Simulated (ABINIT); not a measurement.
**Sn2TeSe (P4mm): from the cell to the phonon bands**

Wanted: phonon bands, density of states and zone-centre response of Sn2TeSe (P4mm).

Program: ABINIT 10.8.3. Level of theory: DFT LDA, scalar-relativistic, plane waves, HGH norm-conserving pseudopotentials. Results are calculated unless marked as measured.

The structure was built from a prototype and need not be the compound's stable phase.

## Step 1: The structure

The structure is tetragonal, space group P4mm (No. 99). The conventional cell has a = 4.398 Å, b = 4.398 Å, c = 11.279 Å, α = 90.00°, β = 90.00°, γ = 90.00°. Nearest to Sn lie 1 Te at 2.75 Å and 4 Se at 3.11 Å. Nearest to Sn lie 1 Se at 2.75 Å and 4 Te at 3.11 Å. Nearest to Te lie 5 Sn at 2.75 to 3.11 Å. Nearest to Se lie 5 Sn at 2.75 to 3.11 Å. Farther neighbours and most contacts between anions are not listed.

## Step 2: A probe with smearing

A first run with smearing and empty bands tells whether the crystal has a gap, which decides between fixed occupations and smearing later on.

probe.abi reads:

```
# ground state
tolvrs 1.0d-08
prtden 1
prtwf 1

# basis, mesh and filling
ecut 20.0
ixc 7
ngkpt 4 4 2
nshiftk 1
shiftk 0.0 0.0 0.0
istwfk *1
occopt 7
tsmear 0.005
nband 17
nstep 100
diemac 9.0
prtebands 0
prtgsr 0
useylm 1

# cell and atoms
acell 3*1.0 Angstrom
rprim 
    4.39773 0.0 0.0
    0.0 4.39773 0.0
    0.0 0.0 11.27898
ntypat 3
znucl 50 52 34
natom 4
typat 1 1 2 3
xred 
    0.5 0.0 0.3722291100
    0.0 0.5 0.6277708900
    0.5 0.0 0.6160394900
    0.0 0.5 0.3839605100
pp_dirpath "./pseudo"
pseudos "Sn.hgh, Te.hgh, Se.hgh"
```

Run with:

```
$ OMP_NUM_THREADS=1 mpirun -n 4 abinit probe.abi > probe.log
```

Numbers of over 12 decimals in the logs are rounded to 6 here.

probe.abo, the main output file:

```text
[banners, grids, parts of the stress and lines that vanish by symmetry left out]
- input  file    -> probe.abi
- output file    -> probe.abo
- root for input  files -> probei
[...]
Symmetries : space group P4 m m (# 99); Bravais tP (primitive tetrag.)
[...]
mpw =        6322          nfft =      116640          nkpt =          12
[...]
== DATASET  1 ==================================================================
[...]
cutoff_energies: {ecut:  20.0, pawecutdg:  -1.0, }
[...]
Exchange-correlation functional for the present dataset will be:
  LDA: Perdew-Wang 92 LSD fit to Ceperley-Alder data - ixc=7
[...]
ETOT  1  -24.852029322049    -2.485E+01 1.690E-02 3.475E+02
 ETOT  2  -24.891048652659    -3.902E-02 5.848E-03 1.430E+02
 ETOT  3  -24.899001472191    -7.953E-03 5.720E-04 4.515E+01
 ETOT  4  -24.900194484383    -1.193E-03 7.434E-04 1.431E+01
 ETOT  5  -24.900358996380    -1.645E-04 4.701E-04 2.304E+00
[...]
ETOT 13  -24.900387917893    -6.246E-12 4.760E-05 1.405E-08
 ETOT 14  -24.900387917895    -1.851E-12 4.133E-05 6.123E-10
 At SCF step   14       vres2   =  6.12E-10 < tolvrs=  1.00E-08 =>converged.
[...]
sigma(1 1)=  4.72645916E-05  sigma(3 2)=  0.00000000E+00
  sigma(2 2)=  4.72645916E-05  sigma(3 1)=  0.00000000E+00
  sigma(3 3)=  1.18806290E-05  sigma(2 1)=  0.00000000E+00
[...]
convergence: {deltae: -1.851E-12, res2:  6.123E-10, residm:  4.133E-05, diffor: null, }
etotal    :  -2.49003879E+01
[...]
sigma(1 1)=  4.72645916E-05  sigma(3 2)=  0.00000000E+00
  sigma(2 2)=  4.72645916E-05  sigma(3 1)=  0.00000000E+00
  sigma(3 3)=  1.18806290E-05  sigma(2 1)=  0.00000000E+00
[...]
- sigma(1 1)=  1.39057229E+00  sigma(3 2)=  0.00000000E+00
- sigma(2 2)=  1.39057229E+00  sigma(3 1)=  0.00000000E+00
- sigma(3 3)=  3.49540173E-01  sigma(2 1)=  0.00000000E+00
[...]
fcart     -0.0000000000E+00 -0.0000000000E+00 -8.8236766438E-03
           strten      4.7264591615E-05  4.7264591615E-05  1.1880628985E-05
================================================================================

[key lines of the parts left out:]
pressure_GPa:  -1.0436E+00
```

It took 13 s on 4 MPI ranks of Arm Neoverse V2, shared host; 50 s of CPU time.

Numbers from this step:

```
volume per atom   : 54.53 Å³
pressure          : -1.044 GPa
gap on the k-mesh : 1.416 eV
```

A gap of 1.4 eV opens on this mesh, so the crystal is taken as an insulator; the printed pressure holds the stress of the finite basis too.

## Step 3: Rough relaxation

The typed start is rough, so a first relaxation with smearing and loose thresholds takes it towards rest cheaply.

prerelax.abi reads:

```
# relaxation
ionmov 2
optcell 2
dilatmx 1.15
chkdilatmx 0
ntime 40
tolmxf 3.0d-04
tolvrs 1.0d-10
prtwf 0
prtden 0
chksymtnons 0

# basis, mesh and filling
ecut 21.0
ecutsm 3.0
ixc 7
ngkpt 4 4 2
nshiftk 1
shiftk 0.0 0.0 0.0
istwfk *1
occopt 7
tsmear 0.005
nband 17
nstep 100
diemac 9.0
prtebands 0
prtgsr 0
useylm 1

# cell and atoms
acell 3*1.0 Angstrom
rprim 
    4.39773 0.0 0.0
    0.0 4.39773 0.0
    0.0 0.0 11.27898
ntypat 3
znucl 50 52 34
natom 4
typat 1 1 2 3
xred 
    0.5 0.0 0.3722291100
    0.0 0.5 0.6277708900
    0.5 0.0 0.6160394900
    0.0 0.5 0.3839605100
pp_dirpath "./pseudo"
pseudos "Sn.hgh, Te.hgh, Se.hgh"
```

Run with:

```
$ OMP_NUM_THREADS=1 mpirun -n 4 abinit prerelax.abi > prerelax.log
```

prerelax.abo, the main output file:

```text
[banners, grids, parts of the stress and lines that vanish by symmetry left out]
- input  file    -> prerelax.abi
- output file    -> prerelax.abo
- root for input  files -> prerelaxi
[...]
Symmetries : space group P4 m m (# 99); Bravais tP (primitive tetrag.)
[...]
mpw =       10352          nfft =      172800          nkpt =          12
[...]
== DATASET  1 ==================================================================
[...]
cutoff_energies: {ecut:  21.0, pawecutdg:  -1.0, }
[...]
Exchange-correlation functional for the present dataset will be:
  LDA: Perdew-Wang 92 LSD fit to Ceperley-Alder data - ixc=7
[...]
ETOT  1  -24.850048811235    -2.485E+01 1.619E-02 5.493E+02
 ETOT  2  -24.888657839348    -3.861E-02 3.914E-03 2.455E+02
 ETOT  3  -24.898723792016    -1.007E-02 1.474E-03 6.544E+01
 ETOT  4  -24.899835653640    -1.112E-03 9.976E-04 2.195E+01
[...]
ETOT 13  -24.905520336159     6.786E-13 1.532E-08 3.692E-11
 At SCF step   13       vres2   =  3.69E-11 < tolvrs=  1.00E-10 =>converged.
[...]
sigma(1 1)= -7.11140963E-07  sigma(3 2)=  0.00000000E+00
  sigma(2 2)= -7.11140963E-07  sigma(3 1)=  0.00000000E+00
  sigma(3 3)=  2.15065905E-07  sigma(2 1)=  0.00000000E+00
[...]
convergence: {deltae:  6.786E-13, res2:  3.692E-11, residm:  1.532E-08, diffor: null, }
etotal    :  -2.49055203E+01
[...]
At Broyd/MD step  11, gradients are converged :
[...]
sigma(1 1)= -7.11140963E-07  sigma(3 2)=  0.00000000E+00
  sigma(2 2)= -7.11140963E-07  sigma(3 1)=  0.00000000E+00
  sigma(3 3)=  2.15065905E-07  sigma(2 1)=  0.00000000E+00
[...]
- sigma(1 1)= -2.09224895E-02  sigma(3 2)=  0.00000000E+00
- sigma(2 2)= -2.09224895E-02  sigma(3 1)=  0.00000000E+00
- sigma(3 3)=  6.32745738E-03  sigma(2 1)=  0.00000000E+00
[...]
fcart     -0.0000000000E+00 -0.0000000000E+00  1.6302092486E-04
           strten     -7.1114096276E-07 -7.1114096276E-07  2.1506590508E-07
================================================================================

[key lines of the parts left out:]
pressure_GPa:   1.1839E-02
Total energy (etotal) [Ha]= -2.49055203361586E+01
```

The job ended after 3.5 min (4 MPI ranks; 14 min of CPU time).

The steps of the relaxation:

```
step  energy less that of the first step (eV)  largest force (eV/Å)  volume (Å³)
   1                                   0.0000                0.7449       218.14
   2                                  -0.0182                0.6851       217.59
   3                                  -0.0921                0.2627       212.70
   4                                  -0.0939                0.2621       212.43
   5                                  -0.1161                0.1759       206.91
   6                                  -0.1178                0.1784       206.99
   7                                  -0.1412                0.2822       208.65
   8                                  -0.1456                0.1996       209.30
   9                                  -0.1482                0.0938       209.64
  10                                  -0.1485                0.0795       209.50
  11                                  -0.1492                0.0084       209.23
```

```
conventional cell, symmetrised  before  after  change
                         a (Å)   4.398  4.311  -2.0 %
                         b (Å)   4.398  4.311  -2.0 %
```

The atoms that moved most (Å, along periodic axes as changes of fractional coordinates times the final cell, across vacuum about the mean position):

```
atom     dx     dy      dz  length
 Sn2  0.000  0.000  -0.219   0.219
 Te3  0.000  0.000   0.217   0.217
 Sn1  0.000  0.000   0.099   0.099
 Se4  0.000  0.000  -0.097   0.097
```

Final coordinates:

```cif
data_structure
_symmetry_space_group_name_H-M 'P 1'
_symmetry_Int_Tables_number 1
_cell_length_a 4.3111
_cell_length_b 4.3111
_cell_length_c 11.2576
_cell_angle_alpha 90.000
_cell_angle_beta 90.000
_cell_angle_gamma 90.000
_cell_volume 209.23
loop_
_atom_site_label
_atom_site_type_symbol
_atom_site_fract_x
_atom_site_fract_y
_atom_site_fract_z
_atom_site_occupancy
Sn1 Sn 0.50000 0.00000 0.38077 1
Sn2 Sn 0.00000 0.50000 0.60855 1
Te3 Te 0.50000 0.00000 0.63557 1
Se4 Se 0.00000 0.50000 0.37511 1
```

This step gave:

| Quantity | Value |
| --- | --- |
| volume per atom | 52.31 Å³ |
| pressure | 0.01184 GPa |
| gap on the k-mesh | 1.297 eV |

The volume changes by -4.1 % in this run and stands -4.1 % from the first cell.

## Step 4: Relaxing the cell and atoms

The harmonic expansion needs vanishing forces, and a free crystal bears no stress, so cell and atoms are brought to rest. Stress is more sensitive to the basis than forces are: the last 3 Ha under the cutoff are smoothed with ecutsm, and the cutoff is raised above that of the later runs.

relax.abi reads:

```
# relaxation
ionmov 2
optcell 2
dilatmx 1.08
ntime 40
tolmxf 1.0d-05
tolvrs 1.0d-14
prtwf 0
prtden 0
chksymtnons 0

# basis, mesh and filling
ecut 26.0
ecutsm 3.0
ixc 7
ngkpt 6 6 2
nshiftk 1
shiftk 0.0 0.0 0.0
istwfk *1
occopt 1
nband 10
nstep 100
diemac 9.0
prtebands 0
prtgsr 0
useylm 1

# cell and atoms
acell 3*1.0 Angstrom
rprim 
    4.31106369 0.0 0.0
    0.0 4.31106369 0.0
    0.0 0.0 11.2575994
ntypat 3
znucl 50 52 34
natom 4
typat 1 1 2 3
xred 
    0.5 0.0 0.3807731525
    0.0 0.5 0.6085493531
    0.5 0.0 0.6355692010
    0.0 0.5 0.3751082934
pp_dirpath "./pseudo"
pseudos "Sn.hgh, Te.hgh, Se.hgh"
```

Run with:

```
$ OMP_NUM_THREADS=1 mpirun -n 4 abinit relax.abi > relax.log
```

relax.abo, the main output file:

```text
[banners, grids, parts of the stress and lines that vanish by symmetry left out]
- input  file    -> relax.abi
- output file    -> relax.abo
- root for input  files -> relaxi
[...]
Symmetries : space group P4 m m (# 99); Bravais tP (primitive tetrag.)
[...]
mpw =       11312          nfft =      218700          nkpt =          20
[...]
== DATASET  1 ==================================================================
[...]
cutoff_energies: {ecut:  26.0, pawecutdg:  -1.0, }
[...]
Exchange-correlation functional for the present dataset will be:
  LDA: Perdew-Wang 92 LSD fit to Ceperley-Alder data - ixc=7
[...]
ETOT  1  -24.827918131368    -2.483E+01 2.922E-02 4.160E+02
 ETOT  2  -24.899000191434    -7.108E-02 1.027E-02 2.469E+02
 ETOT  3  -24.905185329309    -6.185E-03 8.345E-04 6.823E+01
 ETOT  4  -24.905907211974    -7.219E-04 8.765E-05 2.780E+01
 ETOT  5  -24.906088747325    -1.815E-04 8.515E-06 5.484E+00
[...]
At SCF step   19       vres2   =  5.43E-15 < tolvrs=  1.00E-14 =>converged.
[...]
sigma(1 1)= -5.14542760E-06  sigma(3 2)=  0.00000000E+00
  sigma(2 2)= -5.14542760E-06  sigma(3 1)=  0.00000000E+00
  sigma(3 3)= -1.24316913E-05  sigma(2 1)=  0.00000000E+00
[...]
convergence: {deltae: -2.423E-12, res2:  5.428E-15, residm:  2.911E-17, diffor: null, }
etotal    :  -2.49061414E+01
[...]
ETOT  1  -24.906127717309    -2.491E+01 4.414E-08 1.682E+00
[...]
At SCF step   16       vres2   =  3.40E-15 < tolvrs=  1.00E-14 =>converged.
[...]
sigma(1 1)= -4.48634632E-06  sigma(3 2)=  0.00000000E+00
  sigma(2 2)= -4.48634632E-06  sigma(3 1)=  0.00000000E+00
  sigma(3 3)= -1.02567165E-05  sigma(2 1)=  0.00000000E+00
[...]
convergence: {deltae:  1.116E-12, res2:  3.401E-15, residm:  1.048E-19, diffor: null, }
etotal    :  -2.49061637E+01
[...]
ETOT  1  -24.905299104281    -2.491E+01 1.040E-06 4.303E+01
[...]
At SCF step   18       vres2   =  5.16E-15 < tolvrs=  1.00E-14 =>converged.
[...]
sigma(1 1)= -1.15256448E-06  sigma(3 2)=  0.00000000E+00
  sigma(2 2)= -1.15256448E-06  sigma(3 1)=  0.00000000E+00
  sigma(3 3)=  1.33968481E-07  sigma(2 1)=  0.00000000E+00
[...]
convergence: {deltae:  3.944E-13, res2:  5.165E-15, residm:  4.427E-20, diffor: null, }
etotal    :  -2.49062151E+01
[...]
ETOT  1  -24.906213319910    -2.491E+01 2.142E-09 9.968E-02
[...]
At SCF step   17       vres2   =  4.36E-16 < tolvrs=  1.00E-14 =>converged.
[...]
sigma(1 1)= -9.65330846E-07  sigma(3 2)=  0.00000000E+00
  sigma(2 2)= -9.65330846E-07  sigma(3 1)=  0.00000000E+00
  sigma(3 3)=  4.59339386E-07  sigma(2 1)=  0.00000000E+00
[...]
convergence: {deltae: -2.693E-12, res2:  4.359E-16, residm:  1.920E-20, diffor: null, }
etotal    :  -2.49062153E+01
[...]
ETOT  1  -24.906211503130    -2.491E+01 4.280E-09 2.172E-01
[...]
sigma(1 1)= -6.53655269E-07  sigma(3 2)=  0.00000000E+00
  sigma(2 2)= -6.53655269E-07  sigma(3 1)=  0.00000000E+00
[...]
convergence: {deltae:  8.633E-13, res2:  1.517E-15, residm:  3.157E-21, diffor: null, }
etotal    :  -2.49062156E+01
[...]
ETOT  1  -24.906208156004    -2.491E+01 2.003E-09 4.351E-01
[...]
convergence: {deltae: -1.524E-12, res2:  2.703E-15, residm:  7.685E-20, diffor: null, }
etotal    :  -2.49062160E+01
[...]
ETOT  1  -24.906213275543    -2.491E+01 3.442E-09 1.779E-01
[...]
convergence: {deltae:  5.471E-13, res2:  1.562E-15, residm:  8.512E-20, diffor: null, }
etotal    :  -2.49062163E+01
[...]
ETOT  1  -24.906216311478    -2.491E+01 1.971E-08 2.852E-03
[...]
convergence: {deltae: -1.446E-12, res2:  1.295E-15, residm:  8.330E-20, diffor: null, }
etotal    :  -2.49062164E+01
[...]
ETOT  1  -24.906216131765    -2.491E+01 4.825E-03 1.480E-02
[...]
convergence: {deltae: -2.998E-12, res2:  6.710E-15, residm:  3.479E-18, diffor: null, }
etotal    :  -2.49062165E+01
[...]
ETOT  1  -24.906215887359    -2.491E+01 7.116E-06 2.828E-02
[...]
convergence: {deltae:  1.023E-12, res2:  3.272E-15, residm:  1.657E-19, diffor: null, }
etotal    :  -2.49062165E+01
[...]
ETOT  1  -24.906214772448    -2.491E+01 4.709E-03 8.026E-02
[...]
convergence: {deltae:  2.380E-12, res2:  6.849E-16, residm:  2.350E-21, diffor: null, }
etotal    :  -2.49062166E+01
[...]
ETOT  1  -24.906214359076    -2.491E+01 5.522E-09 9.668E-02
[...]
convergence: {deltae:  1.812E-12, res2:  9.718E-15, residm:  3.708E-20, diffor: null, }
etotal    :  -2.49062167E+01
[...]
ETOT  1  -24.906216265847    -2.491E+01 2.617E-09 1.748E-02
[...]
convergence: {deltae:  2.046E-12, res2:  7.346E-15, residm:  1.998E-19, diffor: null, }
etotal    :  -2.49062168E+01
[...]
ETOT  1  -24.906216737159    -2.491E+01 1.054E-09 5.598E-03
[...]
convergence: {deltae: -3.492E-12, res2:  6.060E-15, residm:  2.304E-19, diffor: null, }
etotal    :  -2.49062168E+01
[...]
ETOT  1  -24.906216752411    -2.491E+01 1.247E-09 3.771E-03
[...]
At SCF step   13       vres2   =  5.65E-15 < tolvrs=  1.00E-14 =>converged.
[...]
sigma(2 2)=  1.37475883E-08  sigma(3 1)=  0.00000000E+00
  sigma(3 3)=  6.07897032E-08  sigma(2 1)=  0.00000000E+00
[...]
convergence: {deltae:  2.444E-12, res2:  5.654E-15, residm:  1.416E-19, diffor: null, }
etotal    :  -2.49062168E+01
[...]
ETOT  1  -24.906216830152    -2.491E+01 5.711E-11 2.207E-04
[...]
ETOT 11  -24.906216835771     7.461E-14 1.110E-18 1.927E-13
 ETOT 12  -24.906216835770     1.020E-12 7.473E-20 8.413E-15
 At SCF step   12       vres2   =  8.41E-15 < tolvrs=  1.00E-14 =>converged.
[...]
sigma(1 1)=  1.85152932E-08  sigma(3 2)=  0.00000000E+00
  sigma(2 2)=  1.85152932E-08  sigma(3 1)=  0.00000000E+00
  sigma(3 3)=  6.59928576E-08  sigma(2 1)=  0.00000000E+00
[...]
convergence: {deltae:  1.020E-12, res2:  8.413E-15, residm:  7.473E-20, diffor: null, }
etotal    :  -2.49062168E+01
[...]
At Broyd/MD step  16, gradients are converged :
[...]
sigma(1 1)=  1.85152932E-08  sigma(3 2)=  0.00000000E+00
  sigma(2 2)=  1.85152932E-08  sigma(3 1)=  0.00000000E+00
  sigma(3 3)=  6.59928576E-08  sigma(2 1)=  0.00000000E+00
[...]
- sigma(1 1)=  5.44738734E-04  sigma(3 2)=  0.00000000E+00
- sigma(2 2)=  5.44738734E-04  sigma(3 1)=  0.00000000E+00
- sigma(3 3)=  1.94157690E-03  sigma(2 1)=  0.00000000E+00
[...]
fcart     -0.0000000000E+00 -0.0000000000E+00  4.5450000518E-06
           strten      1.8515293249E-08  1.8515293249E-08  6.5992857584E-08
================================================================================

[key lines of the parts left out:]
pressure_GPa:  -1.0104E-03
Total energy (etotal) [Ha]= -2.49062168357699E+01
```

Run time: 6.6 min. Hardware: 4 MPI ranks.

The steps of the relaxation:

```
step  energy less that of the first step (eV)  largest force (eV/Å)  volume (Å³)
   1                                   0.0000                0.1401       209.23
   2                                  -0.0006                0.1169       209.37
   3                                  -0.0020                0.0068       210.09
   4                                  -0.0020                0.0078       210.13
   5                                  -0.0020                0.0081       210.18
   6                                  -0.0020                0.0097       210.26
   7                                  -0.0020                0.0075       210.31
   8                                  -0.0020                0.0040       210.32
   9                                  -0.0020                0.0045       210.31
  10                                  -0.0020                0.0050       210.29
  11                                  -0.0020                0.0060       210.27
  12                                  -0.0020                0.0055       210.25
  13                                  -0.0021                0.0031       210.25
  14                                  -0.0021                0.0013       210.26
  15                                  -0.0021                0.0005       210.27
  16                                  -0.0021                0.0003       210.27
```

```
conventional cell, symmetrised  before  after  change
                         a (Å)   4.311  4.318  +0.2 %
                         b (Å)   4.311  4.318  +0.2 %
```

The atoms that moved most (Å, along periodic axes as changes of fractional coordinates times the final cell, across vacuum about the mean position):

```
atom     dx     dy      dz  length
 Sn2  0.000  0.000   0.014   0.014
 Se4  0.000  0.000  -0.009   0.009
 Sn1  0.000  0.000  -0.008   0.008
```

The relaxed structure:

```cif
data_structure
_symmetry_space_group_name_H-M 'P 1'
_symmetry_Int_Tables_number 1
_cell_length_a 4.3176
_cell_length_b 4.3176
_cell_length_c 11.2796
_cell_angle_alpha 90.000
_cell_angle_beta 90.000
_cell_angle_gamma 90.000
_cell_volume 210.27
loop_
_atom_site_label
_atom_site_type_symbol
_atom_site_fract_x
_atom_site_fract_y
_atom_site_fract_z
_atom_site_occupancy
Sn1 Sn 0.50000 0.00000 0.38033 1
Sn2 Sn 0.00000 0.50000 0.60958 1
Te3 Te 0.50000 0.00000 0.63552 1
Se4 Se 0.00000 0.50000 0.37458 1
```

Read from the output:

```
volume per atom : 52.57 Å³
pressure        : -0.001010 GPa
```

The volume changes by +0.5 % in this run and stands -3.6 % from the first cell.

(Part 1 of 4 ends here.)

[Host names and launcher messages were left out of these logs when they were recorded.]

[Logs are printed without paths, hosts, clocks, repeated set-up lines and the standing remarks that a program may print on its own settings, such as how far it seeks lower states.]

[Hosts, paths, dates, database ids (printed as entryN), source tags and the programs' standing remarks are cut or masked in the printed files.]
